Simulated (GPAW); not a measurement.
**1T-SnBr2 monolayer: work function by functional and basis**

How far do functional and basis move the work function of 1T-SnBr2 monolayer? Where a layer proves gapped, the work function hangs on where the smearing puts the Fermi level, and the band edges take its place.

Calculated with GPAW 26.7.0; GPAW, PAW setups; layer in a repeated cell with vacuum, relaxation of atoms and in-plane cell, in the first sound run; inputs show where later runs differ.

This is a report of a sequence of runs, with most program output left out.

## 1. The starting structure

The cell holds 3 atoms: 2 Br and 1 Sn. Cell: a = 3.534 Å, b = 3.534 Å, c = 21.027 Å, α = 90.0°, β = 90.0°, γ = 120.0°. Vacuum lies along c.

Structure file:

```cif
data_structure
_symmetry_space_group_name_H-M 'P 1'
_symmetry_Int_Tables_number 1
_cell_length_a 3.5344
_cell_length_b 3.5344
_cell_length_c 21.0267
_cell_angle_alpha 90.000
_cell_angle_beta 90.000
_cell_angle_gamma 120.000
_cell_volume 227.47
loop_
_atom_site_label
_atom_site_type_symbol
_atom_site_fract_x
_atom_site_fract_y
_atom_site_fract_z
_atom_site_occupancy
Br1 Br 0.66667 0.33333 0.42803 1
Sn2 Sn 0.00000 0.00000 0.50000 1
Br3 Br 0.33333 0.66667 0.57197 1
```

## 2. Relaxing the atoms

Forces are removed first; all later runs use this geometry.

File run.py:

```python
import json
import numpy as np
from ase import Atoms
from ase.filters import FrechetCellFilter
from ase.optimize import BFGS
from gpaw import GPAW, PW

slab = Atoms(
    ['Br', 'Sn', 'Br'],
    positions=[
        [1.76718, 1.02028, 9.00000],
        [0.00000, 0.00000, 10.51336],
        [-0.00000, 2.04056, 12.02672]],
    cell=[[3.53435, 0.0, 0.0], [-1.76718, 3.06084, 0.0], [0.0, 0.0, 21.0267]],
    pbc=[True, True, True])

slab.calc = GPAW(mode=PW(600), xc='PBE', kpts={'size': (9, 9, 1), 'gamma': True},
                 occupations={'name': 'fermi-dirac', 'width': 0.05}, nbands='200%',
                 convergence={'density': 1e-05}, maxiter=200,
                 symmetry={'tolerance': 1e-3}, txt='slab.txt')
result = {}
# The in-plane cell is free; stress needs a cell that repeats along all three vectors
path = []
opt = BFGS(FrechetCellFilter(slab, mask=[1, 1, 0, 0, 0, 1]), maxstep=0.2)
opt.attach(lambda: path.append((slab.get_potential_energy(), slab.positions.tolist(), slab.get_forces().tolist())))
result['relaxed'] = bool(opt.run(fmax=0.02, steps=45))
result['path'] = path
result['cell'] = slab.cell.tolist()
print('in-plane lattice', slab.cell.cellpar().round(4)[[0, 1, 5]])
energy = slab.get_potential_energy()
fermi = slab.calc.get_fermi_level()
v = slab.calc.get_electrostatic_potential().mean((0, 1)) - fermi
n = slab.calc.get_pseudo_density().mean((0, 1))
L = slab.cell[2, 2]
z = np.arange(len(v)) * L / len(v)
low, high = slab.positions[:, 2].min(), slab.positions[:, 2].max()
below, above = np.interp([low - 6.8, high + 6.8], z, v)
slopes = [np.interp(x, z, np.gradient(v, z)) for x in (low - 6.8, high + 6.8)]
eps = np.array([[slab.calc.get_eigenvalues(k, s) for k in range(len(slab.calc.get_ibz_k_points()))]
                for s in range(slab.calc.get_number_of_spins())]) - fermi
top, bottom = eps[eps < 0].max(), eps[eps > 0].min()
dipole = slab.get_dipole_moment()[2]
print(f'energy {energy:.4f} eV, Fermi level {fermi:.4f} eV, dipole {dipole:.5f} e A')
print(f'potential 6.8 A off the faces, from the Fermi level: lower {below:.4f} eV, upper {above:.4f} eV')
print(f'slope of the potential there: lower {slopes[0]:.5f}, upper {slopes[1]:.5f} eV/A')
print(f'nearest levels on the mesh: {top:.4f} and {bottom:.4f} eV')
print('magnetic moment', round(slab.get_magnetic_moment(), 3))
result.update(energy=energy, fermi=fermi, dipole=dipole, below=below, above=above, slopes=slopes, edges=[top, bottom],
              z=z.tolist(), v=v.tolist(), n=n.tolist(), positions=slab.positions.tolist(),
              forces=slab.get_forces(apply_constraint=False).tolist(), moments=slab.get_magnetic_moments().tolist())
json.dump(result, open('result.json', 'w'))
```

Launch:

```
OMP_NUM_THREADS=1 OPENBLAS_NUM_THREADS=1 python run.py
```

The job ended after 12 min (1 thread of Arm Neoverse V1, shared host; peak memory 0.52 GiB).

Numbers from this step:

* dipole along the normal: 1.53e-4 e·Å
* levels nearest the Fermi level on the mesh: -1.071, 1.083 eV from the Fermi level

The electrostatic potential energy of an electron (without an applied field's), less the Fermi level, planar mean by z:

```csv
z (Å),"electrostatic potential energy of an electron (without an applied field's), less the Fermi level, planar mean (eV)"
0,5.43
1,5.43
2,5.43
3,5.43
4,5.43
5,5.43
6,5.43
7,5.34
8,3.14
9,-7.51
10,-4.51
11,-4.90
12,-7.31
13,2.94
14,5.33
15,5.43
16,5.43
17,5.43
18,5.43
19,5.43
20,5.43
```

Table of pseudo valence density, planar mean by z:

```
z (Å)  pseudo valence density, planar mean (e/Å³)
  5.5                                      5.0e-5
  6.0                                      2.4e-4
  6.5                                     0.00112
  7.0                                     0.00539
  7.5                                      0.0268
  8.0                                       0.117
  8.5                                       0.240
  9.0                                       0.250
  9.5                                       0.257
 10.0                                       0.335
 10.5                                       0.854
 11.0                                       0.362
 11.5                                       0.255
 12.0                                       0.254
 12.5                                       0.242
 13.0                                       0.124
 13.5                                      0.0287
 14.0                                     0.00593
 14.5                                     0.00124
 15.0                                      2.6e-4
 15.5                                      5.5e-5
```

The relaxation lowered the energy of the cell by 4.27 eV (energies extrapolated to zero smearing; the optimiser's log prints free energies). The largest force left on a free atom is 0.0014 eV/Å.

## 3. Plane waves, PBE

The work function is the vacuum plateau of the electrostatic potential less the Fermi level; a dipole layer lets the two faces have plateaus of their own.

This step: GPAW, PAW setups; slab in vacuum (GPAW 26.7.0).

The cell differs from the one that the last finished run ended in (c 21.027 → 21.315 Å).

run.py, as its differences from that of step 2:

```diff
@@ -3,4 +3,2 @@
 from ase import Atoms
-from ase.filters import FrechetCellFilter
-from ase.optimize import BFGS
 from gpaw import GPAW, PW
@@ -10,21 +8,14 @@
     positions=[
-        [1.76718, 1.02028, 9.00000],
-        [0.00000, 0.00000, 10.51336],
-        [-0.00000, 2.04056, 12.02672]],
-    cell=[[3.53435, 0.0, 0.0], [-1.76718, 3.06084, 0.0], [0.0, 0.0, 21.0267]],
-    pbc=[True, True, True])
+        [2.19742, 1.26868, 9.00000],
+        [0.00000, -0.00000, 10.65738],
+        [0.00000, 2.53736, 12.31475]],
+    cell=[[4.39483, 0.0, 0.0], [-2.19742, 3.80604, 0.0], [0.0, 0.0, 21.3148]],
+    pbc=[True, True, False])
 
-slab.calc = GPAW(mode=PW(600), xc='PBE', kpts={'size': (9, 9, 1), 'gamma': True},
+slab.calc = GPAW(mode=PW(400), xc='PBE', kpts={'size': (9, 9, 1), 'gamma': True},
                  occupations={'name': 'fermi-dirac', 'width': 0.05}, nbands='200%',
                  convergence={'density': 1e-05}, maxiter=200,
+                 poissonsolver={'dipolelayer': 'xy'},
                  symmetry={'tolerance': 1e-3}, txt='slab.txt')
 result = {}
-# The in-plane cell is free; stress needs a cell that repeats along all three vectors
-path = []
-opt = BFGS(FrechetCellFilter(slab, mask=[1, 1, 0, 0, 0, 1]), maxstep=0.2)
-opt.attach(lambda: path.append((slab.get_potential_energy(), slab.positions.tolist(), slab.get_forces().tolist())))
-result['relaxed'] = bool(opt.run(fmax=0.02, steps=45))
-result['path'] = path
-result['cell'] = slab.cell.tolist()
-print('in-plane lattice', slab.cell.cellpar().round(4)[[0, 1, 5]])
 energy = slab.get_potential_energy()
```

Elapsed: 39 s, on 1 thread; peak memory 0.24 GiB.

Numbers from this step:

```yaml
dipole_along_the_normal: -6.47e-4 e·Å
levels_nearest_the_fermi_level_on_the_mesh: -1.165, 0.9911 eV from the Fermi level
upper_work_function: 5.345 eV
lower_work_function: 5.340 eV
upper_ionisation_energy: 6.511 eV
```

Electrostatic potential energy of an electron (without an applied field's), less the Fermi level, planar mean against z:

```csv
z (Å),"electrostatic potential energy of an electron (without an applied field's), less the Fermi level, planar mean (eV)"
0.0,5.34
0.5,5.34
1.0,5.34
1.5,5.34
2.0,5.34
2.5,5.34
3.0,5.34
3.5,5.34
4.0,5.34
4.5,5.34
5.0,5.34
5.5,5.34
6.0,5.34
6.5,5.33
7.0,5.28
7.5,5.04
8.0,3.88
8.5,-1.08
9.0,-8.05
9.5,-3.25
10.0,-2.92
10.5,-9.62
11.0,-7.19
11.5,-1.83
12.0,-5.61
12.5,-6.50
13.0,1.52
13.5,4.52
14.0,5.18
14.5,5.31
15.0,5.34
15.5,5.34
16.0,5.34
16.5,5.35
17.0,5.35
17.5,5.35
18.0,5.35
18.5,5.35
19.0,5.35
19.5,5.35
20.0,5.35
20.5,5.35
21.0,5.34
```

The pseudo valence density, planar mean by z:

```
z (Å)  pseudo valence density, planar mean (e/Å³)
  5.5                                      3.2e-5
  6.0                                      1.5e-4
  6.5                                      7.4e-4
  7.0                                     0.00348
  7.5                                      0.0173
  8.0                                      0.0806
  8.5                                       0.222
  9.0                                       0.238
  9.5                                       0.269
 10.0                                       0.266
 10.5                                       0.736
 11.0                                       0.519
 11.5                                       0.244
 12.0                                       0.269
 12.5                                       0.241
 13.0                                       0.170
 13.5                                      0.0465
 14.0                                     0.00973
 14.5                                     0.00190
 15.0                                      4.1e-4
 15.5                                      8.7e-5
 16.0                                      1.8e-5
```

The layer is gapped, so the Fermi level lies somewhere inside the gap, set by smearing and numerics, and these work functions are no property of the material; the band edges below the vacuum level are. The potential is flat to 2.8e-5 eV/Å where it is read, so the vacuum is wide enough.

## 4. Self-consistent run: xc = "RPBE"

The same geometry under RPBE, to see how far the functional moves the levels against the vacuum.

run.py, as its differences from that of step 3:

```diff
@@ -14,3 +14,3 @@
 
-slab.calc = GPAW(mode=PW(400), xc='PBE', kpts={'size': (9, 9, 1), 'gamma': True},
+slab.calc = GPAW(mode=PW(400), xc='RPBE', kpts={'size': (9, 9, 1), 'gamma': True},
                  occupations={'name': 'fermi-dirac', 'width': 0.05}, nbands='200%',
```

It took 41 s on 1 thread; peak memory 0.24 GiB.

Numbers from this step:

```
levels nearest the Fermi level on the mesh : -1.289, 0.9774 eV from the Fermi level
upper work function                        : 5.137 eV
lower work function                        : 5.131 eV
upper ionisation energy                    : 6.426 eV
```

Table of electrostatic potential energy of an electron (without an applied field's), less the Fermi level, planar mean by z:

```
z (Å)  electrostatic potential energy of an electron (without an applied field's), less the Fermi level, planar mean (eV)
  0.0                                                                                                                5.13
  0.5                                                                                                                5.13
  1.0                                                                                                                5.13
  1.5                                                                                                                5.13
  2.0                                                                                                                5.13
  2.5                                                                                                                5.13
  3.0                                                                                                                5.13
  3.5                                                                                                                5.13
  4.0                                                                                                                5.13
  4.5                                                                                                                5.13
  5.0                                                                                                                5.13
  5.5                                                                                                                5.13
  6.0                                                                                                                5.13
  6.5                                                                                                                5.12
  7.0                                                                                                                5.07
  7.5                                                                                                                4.82
  8.0                                                                                                                3.66
  8.5                                                                                                               -1.31
  9.0                                                                                                               -8.29
  9.5                                                                                                               -3.50
 10.0                                                                                                               -3.19
 10.5                                                                                                               -9.89
 11.0                                                                                                               -7.46
 11.5                                                                                                               -2.09
 12.0                                                                                                               -5.86
 12.5                                                                                                               -6.73
 13.0                                                                                                                1.30
 13.5                                                                                                                4.31
 14.0                                                                                                                4.96
 14.5                                                                                                                5.10
 15.0                                                                                                                5.13
 15.5                                                                                                                5.14
 16.0                                                                                                                5.14
 16.5                                                                                                                5.14
 17.0                                                                                                                5.14
 17.5                                                                                                                5.14
 18.0                                                                                                                5.14
 18.5                                                                                                                5.14
 19.0                                                                                                                5.14
 19.5                                                                                                                5.14
 20.0                                                                                                                5.14
 20.5                                                                                                                5.14
 21.0                                                                                                                5.14
```

Pseudo valence density, planar mean against z:

| z (Å) | pseudo valence density, planar mean (e/Å³) |
| --- | --- |
| 5 | 7.7e-6 |
| 6 | 1.6e-4 |
| 7 | 0.00352 |
| 8 | 0.0807 |
| 9 | 0.238 |
| 10 | 0.265 |
| 11 | 0.518 |
| 12 | 0.269 |
| 13 | 0.170 |
| 14 | 0.00970 |
| 15 | 4.4e-4 |
| 16 | 1.9e-5 |

Force by atom:

```
atom  x (eV/Å)  y (eV/Å)  z (eV/Å)   size
 Br1     0.000     0.000    -0.163  0.163
 Sn2     0.000     0.000     0.000  0.000
 Br3     0.000     0.000     0.163  0.163
```

The highest filled level lies 1.29 eV under the Fermi level, so the ionisation energy from the upper face is 5.137 + 1.29 = 6.426 eV, against 6.511 eV in the base run.

## 5. Self-consistent run: xc = "LDA"

The same geometry under LDA, to see how far the functional moves the levels against the vacuum.

run.py, as its differences from that of step 4:

```diff
@@ -14,3 +14,3 @@
 
-slab.calc = GPAW(mode=PW(400), xc='RPBE', kpts={'size': (9, 9, 1), 'gamma': True},
+slab.calc = GPAW(mode=PW(400), xc='LDA', kpts={'size': (9, 9, 1), 'gamma': True},
                  occupations={'name': 'fermi-dirac', 'width': 0.05}, nbands='200%',
```

Elapsed: 36 s, on 1 thread; peak memory 0.23 GiB.

Numbers from this step:

```yaml
levels_nearest_the_fermi_level_on_the_mesh: -1.086, 0.9209 eV from the Fermi level
upper_work_function: 5.682 eV
lower_work_function: 5.676 eV
upper_ionisation_energy: 6.767 eV
```

The highest filled level lies 1.09 eV under the Fermi level, so the ionisation energy from the upper face is 5.682 + 1.09 = 6.767 eV, against 6.511 eV in the base run.

## 6. Self-consistent run: xc = "vdW-DF2"

The same geometry under vdW-DF2, to see how far the functional moves the levels against the vacuum (the van der Waals functionals take revPBE setups).

run.py, as its differences from that of step 5:

```diff
@@ -14,3 +14,3 @@
 
-slab.calc = GPAW(mode=PW(400), xc='LDA', kpts={'size': (9, 9, 1), 'gamma': True},
+slab.calc = GPAW(mode=PW(400), xc='vdW-DF2', kpts={'size': (9, 9, 1), 'gamma': True},
                  occupations={'name': 'fermi-dirac', 'width': 0.05}, nbands='200%',
```

It took 52 s on 1 thread; peak memory 0.46 GiB.

This step gave:

| Property | Result |
| --- | --- |
| dipole along the normal | -6.46e-4 e·Å |
| levels nearest the Fermi level on the mesh | -1.207, 0.9455 eV from the Fermi level |
| upper work function | 5.698 eV |
| lower work function | 5.693 eV |
| upper ionisation energy | 6.906 eV |

The highest filled level lies 1.21 eV under the Fermi level, so the ionisation energy from the upper face is 5.698 + 1.21 = 6.906 eV, against 6.511 eV in the base run.

## 7. Self-consistent run: xc = "revPBE"

The same geometry under revPBE, to see how far the functional moves the levels against the vacuum.

run.py, as its differences from that of step 6:

```diff
@@ -14,3 +14,3 @@
 
-slab.calc = GPAW(mode=PW(400), xc='vdW-DF2', kpts={'size': (9, 9, 1), 'gamma': True},
+slab.calc = GPAW(mode=PW(400), xc='revPBE', kpts={'size': (9, 9, 1), 'gamma': True},
                  occupations={'name': 'fermi-dirac', 'width': 0.05}, nbands='200%',
```

Wall time 41 s (1 thread); peak memory 0.24 GiB.

Numbers from this step:

| Quantity | Value |
| --- | --- |
| dipole along the normal | -6.47e-4 e·Å |
| levels nearest the Fermi level on the mesh | -1.279, 0.9661 eV from the Fermi level |
| upper work function | 5.141 eV |
| lower work function | 5.135 eV |
| upper ionisation energy | 6.420 eV |

The highest filled level lies 1.28 eV under the Fermi level, so the ionisation energy from the upper face is 5.141 + 1.28 = 6.420 eV, against 6.511 eV in the base run.

[end of part 1 of 2]

[Logs are printed without paths, hosts, clocks, repeated set-up lines and the standing remarks that a program may print on its own settings, such as how far it seeks lower states.]

[Hosts, paths, dates, database ids (printed as entryN), source tags and the programs' standing remarks are cut or masked in the printed files.]
